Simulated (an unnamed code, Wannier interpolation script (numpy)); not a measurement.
# honeycomb InBi sheet capped with H on both sides: intrinsic spin Hall effect

Wanted: a Wannier model of honeycomb InBi sheet capped with H on both sides with spin–orbit coupling and its spin Hall conductivity.

Calculated with the unnamed code; PBE, plane waves, spinors with spin–orbit coupling; Wannier interpolation.

## Step 1: Starting point

The cell holds 4 atoms: 1 In, 1 Bi and 2 H. Its edges and angles: a = 5.160 Å, b = 5.160 Å, c = 17.120 Å, α = 90.0°, β = 90.0°, γ = 120.0°. own sheet built from covalent radii, 13 A of vacuum; start for a relaxation. Vacuum lies along c.

 

## Step 2: Coarse relaxation

The built sheet is only a guess, so atoms and in-plane cell are relaxed first, cheaply: no spin–orbit coupling and a coarse mesh. The height of the cell is held.

Input file input.yaml:

```yaml
crystal:
  lattice:
    - [5.159978, 0.0, 0.0]
    - [-2.579989, 4.468672, 0.0]
    - [0.0, 0.0, 17.12]
  atoms:
    - { symbol: In, position: [0.33333333, 0.66666667, 0.51839953] }
    - { symbol: Bi, position: [0.66666667, 0.33333333, 0.4833528] }
    - { symbol: H, position: [0.33333333, 0.66666667, 0.61945093] }
    - { symbol: H, position: [0.66666667, 0.33333333, 0.37879673] }
kpoints:
  mp_grid: { grid: [4, 4, 1] }
scf:
  occupations: { method: fermi_dirac, width: 0.05 }
  max_iter: 100
  lower_state_search: "off"
hamiltonian:
  xc: pbe
  pseudopotentials: { kind: paw, paw: { folder: soft_1 } }
relax:
  adjacent_minimum: "off"
  f_tol: 0.05
  max_steps: 40
  cell: { fix: [c, alpha, beta] }
```

Launch:

```console
> dft run input.yaml --threads 4 --pin off --max-ram 10240MiB --backend cpu --events-out ev --progress --plain --runs-dir out
```

Numbers of over 12 decimals in the logs are rounded to 6 here.

What it wrote:

```text
Engine: dft, aarch64-unknown-linux-gnu
Pseudopotentials: kind: paw
Pseudopotential: In, paw, valence charge 13, recommended cutoff 420 eV (normal), soft_1/In.paw
Pseudopotential: Bi, paw, valence charge 15, recommended cutoff 420 eV (normal), soft_1/Bi.paw
Pseudopotential: H, paw, valence charge 1, recommended cutoff 420 eV (normal), soft_1/H.paw
Functional definition: PBE
[...]
cell:  # Å, volume = 358.0886 Å³
    - [4.914485, -1.81701144824013e-17, 0]
    - [-2.457243, 4.256069, 0]
    - [0, 0, 17.12]
  atoms:
    - { symbol: In, position: [0.333333, 0.666667, 0.525026] }
    - { symbol: Bi, position: [0.666667, 0.333333, 0.476220] }
    - { symbol: H, position: [0.333333, 0.666667, 0.627299] }
    - { symbol: H, position: [0.666667, 0.333333, 0.371456] }
[key lines of the parts left out:]
SCF converged after 6 iterations
Free energy (F): -18027.616050 eV
Fermi energy:    -2.431254 eV
P = ⅓ Tr σ = -0.0039 GPa (-0.039 kbar)
```

Run time: 5.3 s. Hardware: 4 threads of Arm Neoverse V2, shared host; peak memory 0.55 GiB; 17 s of CPU time.

Relaxation path:

```tsv
step	energy less that of the first step (eV)	largest force component (eV/Å)	pressure (GPa)	volume (Å³)
1	0.0000	0.3823	-0.20	394.76
2	-0.0211	0.5256	-0.49	382.98
3	-0.0755	0.0615	-0.30	379.09
4	-0.0973	0.0816	-0.12	368.13
5	-0.1048	0.0726	0.01	358.62
6	-0.1052	0.0037	0.00	358.09
7*	-0.1034	0.0040	0.00	358.09
```

Relaxation steps marked * repeat the geometry before them on a plane-wave basis chosen anew for their cell, so energy and pressure can jump there.

The run keeps the 6 symmetry operations that it works with, so distortions that break them were not tested.

```tsv
cell as run	before	after	change
a (Å)	5.160	4.914	-4.8 %
b (Å)	5.160	4.914	-4.8 %
```

The atoms that moved most (Å, along periodic axes as changes of fractional coordinates times the final cell, across vacuum about the mean position):

```tsv
atom	dx	dy	dz	length
H3	0.000	0.000	0.134	0.134
H4	0.000	0.000	-0.126	0.126
Bi2	0.000	0.000	-0.122	0.122
In1	0.000	0.000	0.113	0.113
```

The relaxed structure:

```xyz
4
Lattice="4.9145 0.0000 0.0000 -2.4572 4.2561 0.0000 0.0000 0.0000 17.1200" Properties=species:S:1:pos:R:3
In    0.0000    2.8374    8.9884
Bi    2.4572    1.4187    8.1529
H     0.0000    2.8374   10.7394
H     2.4572    1.4187    6.3593
```

## Step 3: Relaxation

A finer mesh and a tighter force limit carry the relaxation on; a new start also renews the basis for the changed cell.

input.yaml, the sections that differ from step 2:

```yaml
crystal:
  lattice:
    - [4.9144852197, 0.0, 0.0]
    - [-2.4572426098, 4.2560690468, 0.0]
    - [0.0, 0.0, 17.12]
  atoms:
    - { symbol: In, position: [0.3333333333, 0.6666666667, 0.5250258759] }
    - { symbol: Bi, position: [0.6666666667, 0.3333333333, 0.4762196392] }
    - { symbol: H, position: [0.3333333333, 0.6666666667, 0.6272986596] }
    - { symbol: H, position: [0.6666666667, 0.3333333333, 0.3714558153] }
kpoints:
  mp_grid: { grid: [6, 6, 1] }
relax:
  adjacent_minimum: "off"
  f_tol: 0.01
  max_steps: 60
  cell: { fix: [c, alpha, beta] }
# scf, hamiltonian: as in step 2
```

What it wrote:

```text
[...]
Crystal: 4 atoms, lattice volume = 358.089 Å³
Basis set: ecut = 420 eV, 6999 PW (Γ), exchange–correlation on 72×72×240 points (8 copies of the dense FFT grid, shifted against one another)
Bands: 19, of which v1, the nominal top of the filled ones, is band 15 counted from 1 (14 counted from 0)
Symmetry: 6 space group operations
[...]
k-points: 7 of 36 (time reversal used)
[...]
--- Relaxed structure (3 steps of the walk, 2 accepted, 1 SCFs on fresh bases) ---
[...]
cell:  # Å, volume = 356.3057 Å³
    - [4.902236, -2.8795465431246353e-11, 0]
    - [-2.451118, 4.245461, 0]
    - [0, 0, 17.12]
  atoms:
    - { symbol: In, position: [0.333333, 0.666667, 0.525479] }
    - { symbol: Bi, position: [0.666667, 0.333333, 0.475738] }
    - { symbol: H, position: [0.333333, 0.666667, 0.627792] }
    - { symbol: H, position: [0.666667, 0.333333, 0.370991] }
[key lines of the parts left out:]
SCF converged after 5 iterations
Free energy (F): -18027.683743 eV
Fermi energy:    -2.409295 eV
P = ⅓ Tr σ = -0.0310 GPa (-0.310 kbar)
```

Wall time 4.8 s (4 threads); peak memory 0.56 GiB; 17 s of CPU time.

The steps of the relaxation:

```tsv
step	energy less that of the first step (eV)	largest force component (eV/Å)	pressure (GPa)	volume (Å³)
1	0.0000	0.0171	-0.04	358.09
2	0.0021	0.1225	-0.09	355.79
3	-0.0008	0.0083	-0.03	356.31
4*	-0.0007	0.0083	-0.03	356.31
```

Relaxation steps marked * repeat the geometry before them on a plane-wave basis chosen anew for their cell, so energy and pressure can jump there. Relaxation step 2 was tried and not accepted.

Forces are held to the 6 operations that the run works with; a distortion that breaks them can't arise in this run.

```tsv
cell as run	before	after	change
a (Å)	4.914	4.902	-0.2 %
b (Å)	4.914	4.902	-0.2 %
```

The relaxed structure:

```xyz
4
Lattice="4.9022 0.0000 0.0000 -2.4511 4.2455 0.0000 0.0000 0.0000 17.1200" Properties=species:S:1:pos:R:3
In    0.0000    2.8303    8.9962
Bi    2.4511    1.4152    8.1446
H     0.0000    2.8303   10.7478
H     2.4511    1.4152    6.3514
```

The relaxations use PAW potentials, the runs below norm-conserving ones.

## Step 4: The state with spin–orbit coupling

A spin Hall current needs spin–orbit coupling here, so the states are spinors from the start. The run fixes the density and the energy scale for the windows of the Wannier step. A path through the zone is solved too, as a test for the model.

Input file input.yaml:

```yaml
crystal:
  lattice:
    - [4.9022358092, 0.0, 0.0]
    - [-2.4511179046, 4.2454607461, 0.0]
    - [0.0, 0.0, 17.12]
  atoms:
    - { symbol: In, position: [0.3333333333, 0.6666666667, 0.5254794353] }
    - { symbol: Bi, position: [0.6666666667, 0.3333333333, 0.4757383111] }
    - { symbol: H, position: [0.3333333333, 0.6666666667, 0.6277916639] }
    - { symbol: H, position: [0.6666666667, 0.3333333333, 0.3709905797] }
kpoints:
  mp_grid: { grid: [5, 5, 1] }
  band_path:
    path:
      - [0.0, 0.0, 0.0]
      - [0.5, 0.0, 0.0]
      - [0.3333333333, 0.3333333333, 0.0]
      - [0.0, 0.0, 0.0]
    npoints: 15
scf:
  occupations: { method: fermi_dirac, width: 0.05 }
  n_extra_bands: 12
  max_iter: 120
  lower_state_search: "off"
hamiltonian:
  xc: pbe
  pseudopotentials: { kind: nc_fr }
magnetization:
  noncollinear: true
  spin_orbit: true
basis:
  ecutwfc: 780.0
output:
  write_bands: true
  eigenvalues: true
checkpoint:
  write: ck
```

What it wrote:

```text
Warning: basis.ecutwfc = 780 eV is below the records' recommended 979.609905 eV, and the density's cutoff is lower with it unless basis.ecutrho_ratio is high enough to keep the records' density cutoff: compare with a run at a higher cutoff
[...]
non-collinear run that drives no moment, with spin-orbit: no starting moment large enough to seed its density (crystal.atoms[].spin), no starting occupations that ask for one, no magnetisation constraint and no magnetic field, so the semilocal B_xc is pinned to zero
Crystal: 4 atoms, lattice volume = 356.306 Å³
Basis set: ecut = 780 eV, 17609 PW (Γ)
Bands: 42, of which v1, the nominal top of the filled ones, is band 30 counted from 1 (29 counted from 0)
Symmetry: 6 space group operations + 6 with time reversal
[...]
k-points: 5 of 25 (time reversal used)
Projection manifold: j_resolved (fully-relativistic pseudo-atomic orbitals)
[...]
SCF iter   1: F=—  HF=-4060.209065 eV  |F-HF|=—  |Δ(HF+E_count)|=         —  Δρ=2.24e-2  dr2=2.03e0  dr2_m=0.00e0 (ungated)  ethr=3.10e-3  |M|=0.00e0 ∫|m|=0.00e0 μB  |m|>n=0.0e0 m-floor=0.0e0 τ_xc=0.0e0  β_m=0.30  ⟨swp⟩=10.6  Hψ=1305  notcnv=0  defer=3
[...]
spin=Noncollinear: Resta preconditioning applied to the charge; magnetization (m_x, m_y, m_z) channels mix plain (no charge-response kernel on spin).
SCF iter   2: F=—  HF=-4059.752692 eV  |F-HF|=—  |Δ(HF+E_count)|=   4.56e-1  Δρ=1.26e-2  dr2=6.24e-1  dr2_m=0.00e0 (ungated)  ethr=3.10e-3  |M|=0.00e0 ∫|m|=0.00e0 μB  |m|>n=0.0e0 m-floor=0.0e0 τ_xc=0.0e0  β_m=0.48  ⟨swp⟩=3.0  Hψ=332  notcnv=0  defer=22
[...]
SCF iter   9: F=-4059.572354 eV  HF=-4059.572354 eV  |F-HF|=1.06e-8  |Δ(HF+E_count)|=   2.22e-7  Δρ=2.31e-6  dr2=1.33e-8  dr2_m=0.00e0 (ungated)  ethr=3.33e-10  |M|=0.00e0 ∫|m|=0.00e0 μB  |m|>n=0.0e0 m-floor=0.0e0 τ_xc=0.0e0  ⟨swp⟩=16.8  Hψ=1456  notcnv=0
SCF 1 converged in 9 iterations: F = -4059.572354 eV  dr2 = 1.33e-8
NSCF: frozen V_eff on 46 k-points
SCF converged after 9 iterations
Magnetization: |M| = 0.0000 μB,  M = (+0.0000, +0.0000, +0.0000) μB
Absolute magnetization: 0.0000 μB (∫|m|)
  site 0: m = (+0.0000, +0.0000, +0.0000) μB, |m| = 0.0000 μB  (R = 0.72 Å)
  site 1: m = (+0.0000, +0.0000, +0.0000) μB, |m| = 0.0000 μB  (R = 0.74 Å)
  site 2: m = (+0.0000, +0.0000, +0.0000) μB, |m| = 0.0000 μB  (R = 0.72 Å)
  site 3: m = (+0.0000, +0.0000, +0.0000) μB, |m| = 0.0000 μB  (R = 0.74 Å)
Free energy (F): -4059.572354 eV
[...]
Internal energy: -4059.570643 eV  (E = F + TS)
E sigma→0 (E₀):  -4059.571499 eV
Entropy (-TS):   -0.001711 eV (-0.428 meV/atom)
Fermi energy:    -2.108453 eV
[...]
--- Band table (eV; the first three rows and the last of 5) ---
  k-point 0: bands = [... 26 lower, -3.1479, -3.1479, -2.2504, -2.2504, -1.9666, -1.9666, 0.9029, 0.9029, ... 8 higher]
  k-point 1: bands = [... 26 lower, -4.0274, -3.8436, -2.9309, -2.8960, -0.8357, -0.7686, 0.7854, 0.8739, ... 8 higher]
  k-point 2: bands = [... 26 lower, -4.3675, -4.2253, -3.3974, -3.3921, -0.8097, -0.7876, 0.9404, 0.9836, ... 8 higher]
  k-point 4: bands = [... 26 lower, -4.5499, -4.2884, -4.0369, -3.8917, 0.1518, 0.4604, 0.9279, 1.4015, ... 8 higher]
```

Wall time 55 s (4 threads); peak memory 2.8 GiB; 3.6 min of CPU time.

Numbers from this step:

```
Fermi energy                      : -2.108 eV
gap, the smaller of mesh and path : 0.284 eV
```

The run, held to time reversal, converged; its Fermi energy lies at -2.11 eV on this program's zero.

The cutoff lies under the one recommended for these potentials, to save time; total energies need not be converged at it.

## Step 5: Topological invariants

The run restarts from the converged density, follows the filled states over planes of the zone, and reads parities where the symmetry of the state allows it.

input.yaml: that of step 4 with these lines changed.

```diff
@@ -12,9 +12,2 @@
   mp_grid: { grid: [5, 5, 1] }
-  band_path:
-    path:
-      - [0.0, 0.0, 0.0]
-      - [0.5, 0.0, 0.0]
-      - [0.3333333333, 0.3333333333, 0.0]
-      - [0.0, 0.0, 0.0]
-    npoints: 15
 scf:
@@ -32,6 +25,5 @@
   ecutwfc: 780.0
+checkpoint:
+  read: ck
 output:
-  write_bands: true
-  eigenvalues: true
-checkpoint:
-  write: ck
+  topological_invariants: true
```

What it wrote:

```text
[...]
Crystal: 4 atoms, lattice volume = 356.306 Å³
Basis set: ecut = 780 eV, 17609 PW (Γ)
Bands: 42, of which v1, the nominal top of the filled ones, is band 30 counted from 1 (29 counted from 0)
Symmetry: 6 space group operations + 6 with time reversal
[...]
k-points: 5 of 25 (time reversal used)
[...]
--- Topological invariants of the lowest 30 bands, as many as the electrons (of this functional, at the state reached) ---
  two sampled axes: the sheet's index is ν = 1
  bands 30 and 31 are separated throughout the plane, as estimated from the states at the SCF's k-points
  smallest direct gap kept (no minimum is searched for): 0.2838 eV, known to 2.2e-4 eV, at k = (0.0000, 0.0000, 0.0000) in reciprocal vectors
  plane       ν
  k3 = 0      1
[key lines of the parts left out:]
Converged-ψ floor refinement (derivative, response, wavefunction or occupation consumer): ⟨swp⟩=7.6  Hψ=1761  notcnv=0
SCF converged after 3 iterations
Magnetization: |M| = 0.0000 μB,  M = (+0.0000, +0.0000, +0.0000) μB
Free energy (F): -4059.572354 eV
Fermi energy:    -2.108468 eV
```

It took 32 s on 4 threads; peak memory 2.4 GiB; 2 min of CPU time.

Planes of the zone:

```tsv
normal	place	result
b3	centre	ν = 1
```

The Z₂ index is 1: the filled bands are those of a quantum spin Hall system, with protected edge states across the direct gap.

(Part 1 of 2 ends here.)

[Logs and program files are shortened in this print: banners, set-up blocks, solver, clock and traceback lines can be left out without a mark of their own.]

[Logs are printed without paths, hosts, clocks, repeated set-up lines and the standing remarks that a program may print on its own settings, such as how far it seeks lower states.]

[Hosts, paths, dates, database ids (printed as entryN), source tags and the programs' standing remarks are cut or masked in the printed files.]

[Where a cell is said to come from a database of computed structures, the database is the Materials Project.]

[Lattice constants of own cells that a recipe calls measured were typed without a cited source.]
